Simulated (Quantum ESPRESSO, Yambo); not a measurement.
Planning a run of Yambo 5.3.0 on CF (chair-type functionalised monolayer). The input:

```
HF_and_locXC
gw0
dyson
ppa
em1d
rim_cut
rim_w
RandQpts= 3000000
RandGvec= 100 RL
CUTGeo= "slab z"
RandGvecW= 9 RL
EXXRLvcs= 74 Ry
VXCRLvcs= 296 Ry
Chimod= "HARTREE"
% BndsRnXp
 1 | 118 |
%
NGsBlkXp= 13 Ry
% LongDrXp
 1 | 1 | 0 |
%
% GbndRnge
 1 | 118 |
%
DysSolver= "n"
ExtendOut
PPAPntXp= 27.21138 eV
% QPkrange
 1 | 1 | 10 | 13 |
%
```

```sh
OMP_NUM_THREADS=1 mpirun -n 8 yambo -F gw2.in -J gw2 -C gw2 > gw2.log
```

The stored states that it reads are on a 12×12×1 mesh. The cell holds 4 atoms: 2 C and 2 F. Cell: a = 2.607 Å, b = 2.607 Å, c = 15.000 Å, α = 90.0°, β = 90.0°, γ = 120.0°. Vacuum lies along c.

Q: How long will it take on 8 MPI ranks of Arm Neoverse V2, shared host, and how much memory?

It took 7.8 min; on shared hardware allow 3.9 min to 16 min. Peak host memory was 5.2 GiB.

The screening grows as filled bands × empty bands × pairs of k points, times the square of the screening basis for the matrix.

[Paths, hosts, dates, memory and timing lines, banners, echoed tables and standing remarks are left out of the program output.]

[Logs are printed without paths, hosts, clocks, repeated set-up lines and the standing remarks that a program may print on its own settings, such as how far it seeks lower states.]

[Runs of the session that timed out or met a known fault of the program may be left out.]

[Hosts, paths, dates, database ids (printed as entryN), source tags and the programs' standing remarks are cut or masked in the printed files.]

[This study's Quantum ESPRESSO runs used version 7.5.]
